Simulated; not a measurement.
# NO on Ta(100): change of the work function, part 2 of 5

How does NO on the top site change the work function of Ta(100) as the layer fills?

Plane-wave DFT, PBE, built-in PAW (the session's first sound run).

So far, work function, upper face (eV): step 2 (the clean slab) 3.77.

### 3. Adsorbate added, k-mesh 5×5×1, coverage 0.25 ML

System of this step: NO/Ta(100). The cell holds 22 atoms: 20 Ta, 1 N and 1 O. Cell: a = 6.620 Å, b = 6.620 Å, c = 28.045 Å, α = 90.0°, β = 90.0°, γ = 90.0°. Vacuum lies along c.

The clean slab as it ended is repeated in the plane and the adsorbate is set on one face; the cell's size fixes the coverage, and the k-mesh shrinks with it to keep the sampling density about even. Adsorbate and upper layers relax, since the dipole depends on the height.

File input.yaml:

```yaml
crystal:
  lattice:
    - [6.62, 0.0, 0.0]
    - [0.0, 6.62, 0.0]
    - [0.0, 0.0, 28.0452521288]
  atoms:
    - { symbol: Ta, position: [0.0, 0.0, 0.3209099337] }
    - { symbol: Ta, position: [0.25, 0.25, 0.3799217048] }
    - { symbol: Ta, position: [0.0, 0.0, 0.4394030575] }
    - { symbol: Ta, position: [0.25, 0.25, 0.4996367832] }
    - { symbol: Ta, position: [0.0, 0.0, 0.5510826595] }
    - { symbol: Ta, position: [0.0, 0.5, 0.3209099337] }
    - { symbol: Ta, position: [0.25, 0.75, 0.3799217048] }
    - { symbol: Ta, position: [0.0, 0.5, 0.4394030575] }
    - { symbol: Ta, position: [0.25, 0.75, 0.4996367832] }
    - { symbol: Ta, position: [0.0, 0.5, 0.5510826595] }
    - { symbol: Ta, position: [0.5, 0.0, 0.3209099337] }
    - { symbol: Ta, position: [0.75, 0.25, 0.3799217048] }
    - { symbol: Ta, position: [0.5, 0.0, 0.4394030575] }
    - { symbol: Ta, position: [0.75, 0.25, 0.4996367832] }
    - { symbol: Ta, position: [0.5, 0.0, 0.5510826595] }
    - { symbol: Ta, position: [0.5, 0.5, 0.3209099337] }
    - { symbol: Ta, position: [0.75, 0.75, 0.3799217048] }
    - { symbol: Ta, position: [0.5, 0.5, 0.4394030575] }
    - { symbol: Ta, position: [0.75, 0.75, 0.4996367832] }
    - { symbol: Ta, position: [0.5, 0.5, 0.5510826595] }
    - { symbol: "N", position: [0.0, 0.0, 0.6370152084] }
    - { symbol: O, position: [0.0, 0.0, 0.6790900663] }
kpoints:
  mp_grid: { grid: [5, 5, 1] }
hamiltonian:
  xc: pbe
scf:
  occupations: { method: fermi_dirac, width: 0.1 }
  convergence: { dr2_threshold: 1.0e-08 }
efield:
  axis: 3
  dipole_correction: true
  ramp_position: 0.97
  ramp_width: 0.06
relax:
  f_tol: 0.02
  max_steps: 60
  constraints: [{ sites: [0, 1, 5, 6, 10, 11, 15, 16] }]
output:
  bader: true
  dos: { projected: true, e_range: [-8, 4] }
  write_potential: true
  write_density: true
  volumetric_format: npy
  elf: true
```

Run with:

```bash
> dft run input.yaml --threads 4 --pin off --max-ram 12288MiB --backend cpu --events-out ev --progress --plain --runs-dir out
```

Numbers of over 12 decimals in the logs are rounded to 6 here.

What it wrote:

```text
[...]
Crystal: 22 atoms, lattice volume = 1229.066 Å³
Basis set: ecut = 420 eV, 23989 PW (Γ), exchange–correlation on 90×90×384 points (8 copies of the dense FFT grid, shifted against one another)
Bands: 163, of which v1, the nominal top of the filled ones, is band 136 counted from 1 (135 counted from 0)
Symmetry: 8 space group operations
[...]
k-points: 6 of 25
[...]
SCF iter   1: F=—  HF=-199580.817508 eV  |F-HF|=—  |Δ(HF+E_count)|=         —  Δρ=7.41e-3  dr2=8.31e0  ethr=1.77e-3  p=-0.154 e·Å  D=-2.27e-2 V/Å  ΔV_dip=0.64 eV  dr2_dipole=6.37e-2  V_vac-E_F(+/−)=4.72/4.08 eV  ⟨swp⟩=12.0  Hψ=4545  notcnv=0  defer=2
[...]
SCF iter  12: F=-199580.417338 eV  HF=-199580.417338 eV  |F-HF|=6.71e-8  |Δ(HF+E_count)|=   1.33e-7  Δρ=4.06e-7  dr2=7.14e-9  ethr=3.69e-12  p=-0.091 e·Å  D=-1.34e-2 V/Å  ΔV_dip=0.38 eV  dr2_dipole=1.34e-9  V_vac-E_F(+/−)=4.35/3.98 eV  ⟨swp⟩=12.5  Hψ=7141  notcnv=0
SCF 1 converged in 12 iterations: F = -199580.417338 eV  dr2 = 7.14e-9
[...]
relax step   1: F+E_penalty+E_count = -199580.41733845 eV  Δ(F+E_penalty+E_count) = +0.000e0 eV  max|allowed force component| = 3.367e0 eV/Å  Δτ_max = 0.0000 Å  (12 SCF iters, accepted)
[...]
SCF iter  12: F=-199581.240562 eV  HF=-199581.240562 eV  |F-HF|=3.15e-8  |Δ(HF+E_count)|=   5.30e-8  Δρ=1.82e-7  dr2=4.66e-10  ethr=3.69e-12  p=-0.168 e·Å  D=-2.48e-2 V/Å  ΔV_dip=0.69 eV  dr2_dipole=2.38e-12  V_vac-E_F(+/−)=4.67/3.98 eV  ⟨swp⟩=12.0  Hψ=7031  notcnv=0
SCF 2 converged in 12 iterations: F = -199581.240562 eV  dr2 = 4.66e-10
relax step   2: F+E_penalty+E_count = -199581.24056161 eV  Δ(F+E_penalty+E_count) = -8.232e-1 eV  max|allowed force component| = 2.642e0 eV/Å  Δτ_max = 0.1973 Å  (12 SCF iters, accepted)
SCF iter   1: F=—  HF=-199582.144107 eV  |F-HF|=—  |Δ(HF+E_count)|=         —  Δρ=1.62e-2  dr2=1.03e1  ethr=3.10e-3  p=-0.168 e·Å  D=-2.48e-2 V/Å  ΔV_dip=0.69 eV  dr2_dipole=2.61e0  V_vac-E_F(+/−)=4.71/4.01 eV  ⟨swp⟩=6.8  Hψ=2989  notcnv=0
[...]
SCF iter  12: F=-199581.331427 eV  HF=-199581.331427 eV  |F-HF|=5.36e-9  |Δ(HF+E_count)|=   3.37e-8  Δρ=2.03e-7  dr2=1.22e-9  ethr=3.69e-12  p=-0.297 e·Å  D=-4.37e-2 V/Å  ΔV_dip=1.23 eV  dr2_dipole=9.83e-12  V_vac-E_F(+/−)=5.20/3.98 eV  ⟨swp⟩=13.0  Hψ=7426  notcnv=0
SCF 3 converged in 12 iterations: F = -199581.331427 eV  dr2 = 1.22e-9
relax step   3: F+E_penalty+E_count = -199581.33142679 eV  Δ(F+E_penalty+E_count) = -9.087e-2 eV  max|allowed force component| = 4.442e0 eV/Å  Δτ_max = 0.1949 Å  (12 SCF iters, accepted)
[...]
relax step   4: F+E_penalty+E_count = -199581.57185323 eV  Δ(F+E_penalty+E_count) = -2.404e-1 eV  max|allowed force component| = 6.504e-1 eV/Å  Δτ_max = 0.1935 Å  (11 SCF iters, accepted)
[...]
relax step   5: F+E_penalty+E_count = -199581.59864049 eV  Δ(F+E_penalty+E_count) = -2.679e-2 eV  max|allowed force component| = 1.046e-1 eV/Å  Δτ_max = 0.0618 Å  (10 SCF iters, accepted)
[...]
relax step   6: F+E_penalty+E_count = -199581.59893232 eV  Δ(F+E_penalty+E_count) = -2.918e-4 eV  max|allowed force component| = 6.786e-2 eV/Å  Δτ_max = 0.0130 Å  (9 SCF iters, accepted)
SCF iter   1: F=—  HF=-199581.599341 eV  |F-HF|=—  |Δ(HF+E_count)|=         —  Δρ=3.56e-4  dr2=4.58e-3  ethr=1.42e-5  p=-0.234 e·Å  D=-3.44e-2 V/Å  ΔV_dip=0.97 eV  dr2_dipole=7.93e-4  V_vac-E_F(+/−)=4.94/3.98 eV  ⟨swp⟩=2.0  Hψ=1535  notcnv=0
[...]
SCF iter   8: F=-199581.599497 eV  HF=-199581.599497 eV  |F-HF|=1.11e-8  |Δ(HF+E_count)|=   1.13e-7  Δρ=4.25e-7  dr2=5.93e-9  ethr=3.69e-12  p=-0.235 e·Å  D=-3.47e-2 V/Å  ΔV_dip=0.97 eV  dr2_dipole=3.72e-10  V_vac-E_F(+/−)=4.95/3.98 eV  ⟨swp⟩=11.3  Hψ=7200  notcnv=0
SCF 7 converged in 8 iterations: F = -199581.599497 eV  dr2 = 5.93e-9
relax step   7: F+E_penalty+E_count = -199581.59949726 eV  Δ(F+E_penalty+E_count) = -5.649e-4 eV  max|allowed force component| = 1.052e-2 eV/Å  Δτ_max = 0.0084 Å  (8 SCF iters, accepted)
NSCF: frozen V_eff on 6 k-points
[...]
SCF converged after 8 iterations
Free energy (F): -199581.599497 eV
[...]
Internal energy: -199580.872149 eV  (E = F + TS)
E sigma→0 (E₀):  -199581.235823 eV
Entropy (-TS):   -0.727348 eV (-33.061 meV/atom)
Fermi energy:    2.676054 eV
Dipole field:    D = -0.034662 V/Å  (p = -0.235431 e·Å, saw-weighted, corrected)
Work function:   Φ+ = 4.9495 eV   Φ− = 3.9774 eV
[...]
--- Forces (eV/Å), atoms counted from 1 ---
  atom   1  Ta     0.00000000     0.00000000     1.31909050
  atom   2  Ta     0.01539930     0.01539930    -1.34718554
  atom   3  Ta     0.00000000     0.00000000     0.01051543
  atom   4  Ta    -0.00211269    -0.00211269     0.00021003
  atom   5  Ta     0.00000000    -0.00000000     0.00016045
  atom   6  Ta     0.00000000    -0.00000000     1.33910268
  atom   7  Ta     0.01539930    -0.01539930    -1.34718554
  atom   8  Ta    -0.00000000    -0.00000000    -0.00396876
  atom   9  Ta    -0.00211269     0.00211269     0.00021003
  atom  10  Ta     0.00000000    -0.00000000    -0.00224957
  atom  11  Ta     0.00000000    -0.00000000     1.33910268
  atom  12  Ta    -0.01539930     0.01539930    -1.34718554
  atom  13  Ta    -0.00000000     0.00000000    -0.00396876
  atom  14  Ta     0.00211269    -0.00211269     0.00021003
  atom  15  Ta    -0.00000000    -0.00000000    -0.00224957
  atom  16  Ta     0.00000000    -0.00000000     1.38718461
  atom  17  Ta    -0.01539930    -0.01539930    -1.34718554
  atom  18  Ta     0.00000000     0.00000000     0.00396277
  atom  19  Ta     0.00211269     0.00211269     0.00021003
  atom  20  Ta     0.00000000     0.00000000     0.00555869
  atom  21  N     -0.00000000     0.00000000    -0.00154824
  atom  22  O     -0.00000000     0.00000000    -0.00275201
  max |Σ_I F_I| component: 3.88e-5 eV/Å
--- Band table (eV; the first three rows and the last of 6) ---
  k-point 0: bands = [... 132 lower, 2.5947, 2.9620, 2.9620, 3.1590, 3.1590, 3.2396, 3.2396, 3.3941, ... 23 higher]
  k-point 1: bands = [... 132 lower, 2.6550, 2.8186, 2.8830, 2.9505, 2.9695, 3.0277, 3.1057, 3.1923, ... 23 higher]
  k-point 2: bands = [... 132 lower, 2.4357, 2.5718, 2.6030, 2.7148, 2.7318, 2.8952, 2.9456, 3.0088, ... 23 higher]
  k-point 5: bands = [... 132 lower, 1.9535, 2.0494, 2.0594, 2.1908, 2.4326, 2.4435, 2.5330, 3.0582, ... 23 higher]
--- Relaxed structure (7 steps of the walk, 7 accepted, 0 SCFs on fresh bases) ---
  F+E_penalty+E_count = -199581.59949726 eV   max|allowed force component| = 1.052e-2 eV/Å
  atoms:
    - { symbol: Ta, position: [0.0, 0.0, 0.320910] }
    - { symbol: Ta, position: [0.25, 0.25, 0.379922] }
    - { symbol: Ta, position: [-1.2021660380052458e-18, 0, 0.437943] }
    - { symbol: Ta, position: [0.247785, 0.247785, 0.499801] }
    - { symbol: Ta, position: [7.5285364542563e-18, 0, 0.560229] }
    - { symbol: Ta, position: [0.0, 0.5, 0.320910] }
    - { symbol: Ta, position: [0.25, 0.750000, 0.379922] }
    - { symbol: Ta, position: [1.527197984040951e-19, 0.5, 0.439589] }
    - { symbol: Ta, position: [0.247785, 0.752215, 0.499801] }
    - { symbol: Ta, position: [1.3981893404537177e-18, 0.5, 0.552781] }
    - { symbol: Ta, position: [0.5, 0.0, 0.320910] }
    - { symbol: Ta, position: [0.750000, 0.25, 0.379922] }
    - { symbol: Ta, position: [0.5, 0, 0.439589] }
    - { symbol: Ta, position: [0.752215, 0.247785, 0.499801] }
    - { symbol: Ta, position: [0.5, 0, 0.552781] }
    - { symbol: Ta, position: [0.5, 0.5, 0.320910] }
    - { symbol: Ta, position: [0.750000, 0.750000, 0.379922] }
    - { symbol: Ta, position: [0.5, 0.5, 0.439673] }
    - { symbol: Ta, position: [0.752215, 0.752215, 0.499801] }
    - { symbol: Ta, position: [0.5, 0.5, 0.548087] }
    - { symbol: N, position: [-6.965968252916496e-18, 0, 0.628552] }
    - { symbol: O, position: [-6.427614493314202e-18, 0, 0.671281] }
--- Bader charges: 22 sites ---
  site symbol  charge [e]  shift [e]
     0     Ta     -0.1213     0.0000
     1     Ta      0.0578     0.0000
     2     Ta      0.0639     0.0000
     3     Ta      0.0184     0.0000
     4     Ta      0.5823     0.0022
     5     Ta     -0.1285     0.0000
     6     Ta      0.0578     0.0000
     7     Ta      0.1537     0.0000
     8     Ta      0.0185     0.0000
     9     Ta     -0.0552     0.0000
    10     Ta     -0.1285     0.0000
    11     Ta      0.0578     0.0000
    12     Ta      0.1537     0.0000
    13     Ta      0.0185     0.0000
    14     Ta     -0.0552     0.0000
    15     Ta     -0.1234     0.0000
    16     Ta      0.0578     0.0000
    17     Ta      0.1580     0.0000
    18     Ta      0.0185     0.0000
    19     Ta     -0.1101     0.0001
    20      N     -0.2869     0.0022
    21      O     -0.4076     0.0000
  estimated error of the sums over rays = 8.7e-4 e
```

Wall time 6.1 min (4 threads of Intel Xeon Platinum 8375C at 2.90GHz (Ice Lake), shared host); peak memory 4.3 GiB.

This run has no spin polarisation although its electron count is odd.

Step by step:

```csv
step,energy less that of the first step (eV),largest force component (eV/Å)
1,0.0000,3.3668
2,-0.8232,2.6421
3,-0.9141,4.4418
4,-1.1545,0.6504
5,-1.1813,0.1046
6,-1.1816,0.0679
7,-1.1822,0.0105
```

The run keeps the 8 symmetry operations that it works with, so distortions that break them were not tested.

The atoms that moved most (Å):

```csv
atom,dx,dy,dz,length
Ta5,0.000,0.000,0.257,0.257
N21,0.000,0.000,-0.237,0.237
O22,0.000,0.000,-0.219,0.219
Ta20,0.000,0.000,-0.084,0.084
Ta15,0.000,0.000,0.048,0.048
Ta10,0.000,0.000,0.048,0.048
Ta3,0.000,0.000,-0.041,0.041
Ta9,-0.015,0.015,0.005,0.021
```

Final coordinates:

```xyz
22
Lattice="6.6200 0.0000 0.0000 0.0000 6.6200 0.0000 0.0000 0.0000 28.0453" Properties=species:S:1:pos:R:3
Ta    0.0000    0.0000    9.0000
Ta    1.6550    1.6550   10.6550
Ta    0.0000    0.0000   12.2822
Ta    1.6403    1.6403   14.0171
Ta    0.0000    0.0000   15.7118
Ta    0.0000    3.3100    9.0000
Ta    1.6550    4.9650   10.6550
Ta    0.0000    3.3100   12.3284
Ta    1.6403    4.9797   14.0171
Ta    0.0000    3.3100   15.5029
Ta    3.3100    0.0000    9.0000
Ta    4.9650    1.6550   10.6550
Ta    3.3100    0.0000   12.3284
Ta    4.9797    1.6403   14.0171
Ta    3.3100    0.0000   15.5029
Ta    3.3100    3.3100    9.0000
Ta    4.9650    4.9650   10.6550
Ta    3.3100    3.3100   12.3307
Ta    4.9797    4.9797   14.0171
Ta    3.3100    3.3100   15.3712
N     0.0000    0.0000   17.6279
O     0.0000    0.0000   18.8262
```

This step gave:

| Property | Result |
| --- | --- |
| energy at zero smearing | -199581.2358 eV |
| work function, upper face | 4.949 eV |
| work function, lower face | 3.977 eV |
| dipole along the normal | -0.2354 e·Å |
| step between the vacuum levels | 0.9721 eV |

Running mean over 1.655 Å of the planar mean; the ramp of the sawtooth is left out. Electron's electrostatic potential energy less the Fermi level against z:

```csv
z (Å),electron's electrostatic potential energy less the Fermi level (eV)
4,3.98
5,3.96
6,3.85
7,3.00
8,-2.60
9,-9.76
10,-10.2
11,-10.1
12,-10.0
13,-9.69
14,-10.5
15,-11.3
16,-7.15
17,0.661
18,2.55
19,3.66
20,4.74
21,4.95
22,4.95
23,4.95
24,4.95
```

The density of states has structure finer than the step of the table below, so its rows give means over 0.5 eV, whole bins alone (the curve runs from -8 to 1.98 eV). Peaks (eV: height): -6.59: 73.5, -2.77: 50.8, -2.65: 63.6, -1.41: 50.0, -1.20: 54.5, 0.33: 55.7, 0.66: 56.7.

Density of states against energy, zero at the Fermi level; means over each step:

```csv
energy (eV),density of states (states/eV a cell)
-7.5,3.23
-7.0,1.66
-6.5,7.77
-6.0,1.78
-5.5,3.36
-5.0,3.87
-4.5,6.04
-4.0,10.9
-3.5,15.3
-3.0,21.9
-2.5,18.3
-2.0,12.6
-1.5,27.9
-1.0,32.4
-0.5,27.6
0.0,22.1
0.5,29.8
1.0,20.6
1.5,16.0
```

Projected DOS per atom over height of the atomic layer and energy from the Fermi level. Layers: Ta4 Ta4 Ta4 Ta4 Ta4 N O from below.

Values in states/eV, 22 rows by 7 columns, each cell a mean:
```
1.7 0.6 0.9 0.5 1.2 0.2 0.1
1.1 0.4 0.5 0.4 1.2 0.2 0.1
1.7 0.7 0.6 0.5 1.8 0.2 0.1
2.6 0.9 0.7 0.7 1.2 0.2 0.2
1.2 0.8 0.7 0.9 1.2 0.9 1.1
1.6 1.0 1.2 1.1 1.3 0.4 0.6
1.8 1.3 1.7 1.3 1.7 0.3 0.6
1.5 1.5 1.6 1.7 1.6 0.1 0.3
1.0 1.0 0.5 0.9 0.9 0.0 0.1
0.6 0.9 0.6 0.9 0.6 0.0 0.0
0.9 1.1 0.9 1.1 1.1 0.0 0.0
0.9 0.9 0.9 0.9 0.8 0.0 0.0
0.6 0.8 0.9 0.8 0.6 0.0 0.0
0.4 0.5 0.7 0.5 0.3 0.0 0.0
0.2 0.4 0.3 0.4 0.2 0.0 0.0
0.2 0.2 0.2 0.2 0.1 0.0 0.0
0.1 0.2 0.2 0.2 0.1 0.0 0.0
0.1 0.1 0.1 0.1 0.1 0.0 0.0
0.0 0.1 0.1 0.1 0.1 3.8 4.1
0.0 0.1 0.1 0.1 0.0 0.4 0.4
0.0 0.0 0.1 0.1 0.2 1.1 2.3
0.0 0.0 0.0 0.0 0.0 0.0 0.0
```
Columns: height of the atomic layer (Å) from 9 to 18.8 (not evenly spaced); rows upwards: energy from the Fermi level (eV) from -7.96 to 1.95.

Electrostatic potential energy in the ca plane at fractional y = 0.000, with atoms of Ta and N and O within 0.2 Å of it. With pseudopotentials it is smooth inside the atoms' cores, unlike the true potential.

Ten even steps from '0' (-62 eV) to '9' (8 eV), each cell a mean:
```
89973002589985100475114225999999999999999999
99986335799987434688768778999999999999999999
99998778899998777899999999999999999999999999
99999999999999999999999999999999999999999999
99999999999999999999999999999999999999999999
99999888999998888999999999999999999999999999
99987556899987556899999999999999999999999999
99975113689974113689999999999999999999999999
89973000589862001589999999999999999999999999
89974001589963002689999999999999999999999999
99986434789985335789999999999999999999999999
99998777899998777899999999999999999999999999
99999999999999999999999999999999999999999999
99999999999999999999999999999999999999999999
99998888999999888899999999999999999999999999
99987556899998655789889989999999999999999999
99974113689986311577336446999999999999999999
89862001589984000364002114899999999999999999
```
Columns run along c (16.0 Å, from fractional 0.36 to 0.94 of the cell; values clipped at the 3rd and 97th percentile), rows up along a (6.6 Å). Atoms in or near the plane, at fractional coordinates: Ta at (0.44, 0.00), Ta at (0.56, 0.00), Ta at (0.44, 0.50), Ta at (0.55, 0.50), N at (0.63, 0.00), O at (0.67, 0.00).

ELF in the ca plane at fractional y = 0.000, with atoms of Ta and N and O within 0.2 Å of it. It is the smooth field of the valence electrons, not physical close to the nuclei.

Ten even steps from '0' (0.00) to '9' (0.86), each cell a mean:
```
35227547424415746648658779841000000000000000
46424776335533677438976799741000000000000000
56542222355553332236752477520000000000000000
54555334554466532223310134310000000000000000
54566444554567643221100001100000000000000000
55553222455654322111000000000000000000000000
56533454246633554110000000000000000000000000
45326777425436778410000000000000000000000000
34227416524347317620000000000000000000000000
35327647524437548510000000000000000000000000
46424776336534776210000000000000000000000000
56542222356653332111000000000000000000000000
54565333555566432221000000000000000000000000
54566444554467643222100012100000000000000000
55553222455555322224531356410000000000000000
56533554245543455337964699730000000000000000
45326777325424778549877899841000000000000000
34227317514315614638428559951000000000000000
```
Columns run along c (16.0 Å, from fractional 0.36 to 0.94 of the cell), rows up along a (6.6 Å). Atoms in or near the plane, at fractional coordinates: Ta at (0.44, 0.00), Ta at (0.56, 0.00), Ta at (0.44, 0.50), Ta at (0.55, 0.50), N at (0.63, 0.00), O at (0.67, 0.00).

Valence density in the ca plane at fractional y = 0.000, with atoms of Ta and N and O within 0.2 Å of it. It is the smooth field of the valence electrons, not physical close to the nuclei.

Ten steps, logarithmic in the rise over the least value, from '0' (0.0 e/Å³) to '9' (6.9 e/Å³), each cell a mean:
```
33357888633336888757887898410000000000000000
33346786433335787545665665310000000000000000
33334444333333454323332332100000000000000000
33333333333333332211111110000000000000000000
33333333333333332111000000000000000000000000
33333333333333433210000000000000000000000000
33334665433345665310000000000000000000000000
33346888633357887520000000000000000000000000
33347888743358888621000000000000000000000000
33347888633358888521000000000000000000000000
33335787533346786410000000000000000000000000
33333454333334553210000000000000000000000000
33333333333333332110000000000000000000000000
33333333333333332211100000000000000000000000
33333333333333333222221221000000000000000000
33335665433334566434444454200000000000000000
33347888533336888756776787410000000000000000
33358888633337888767888998510000000000000000
```
Columns run along c (16.0 Å, from fractional 0.36 to 0.94 of the cell), rows up along a (6.6 Å). Atoms in or near the plane, at fractional coordinates: Ta at (0.44, 0.00), Ta at (0.56, 0.00), Ta at (0.44, 0.50), Ta at (0.55, 0.50), N at (0.63, 0.00), O at (0.67, 0.00).

The relaxation took 7 steps and lowered the energy by 1.2 eV; the largest force on the free atoms ends at 0.011 eV/Å.

By hand: a sheet of dipoles makes a step −p/(ε₀A) in the electron's potential. With e/ε₀ = 180.95 V·Å, p = -0.2354 e·Å and A = 43.82 Å², that is −180.95 × (-0.2354) / 43.82 = +0.972 eV, and the two vacuum levels of the run differ by +0.972 eV.

The covered face has 4.95 eV, +1.18 eV against the clean one; the bare back face has moved by +0.01 eV, a measure of how thin the slab is.

(Part 2 of 5 ends here.)

[Logs are printed without paths, hosts, clocks, repeated set-up lines and the standing remarks that a program may print on its own settings, such as how far it seeks lower states.]

[Hosts, paths, dates, database ids (printed as entryN), source tags and the programs' standing remarks are cut or masked in the printed files.]

[Maps of the electrostatic potential energy from the program leave out the sawtooth potential of an applied field or a dipole correction, so their vacuum need not be flat; planar profiles and work functions include it.]

[The density of states shown here was stored with 400 of the rows of the run's finer table, so its peaks can read low, often by over a quarter, or be missed, and its means over a window can be off by a tenth or more.]
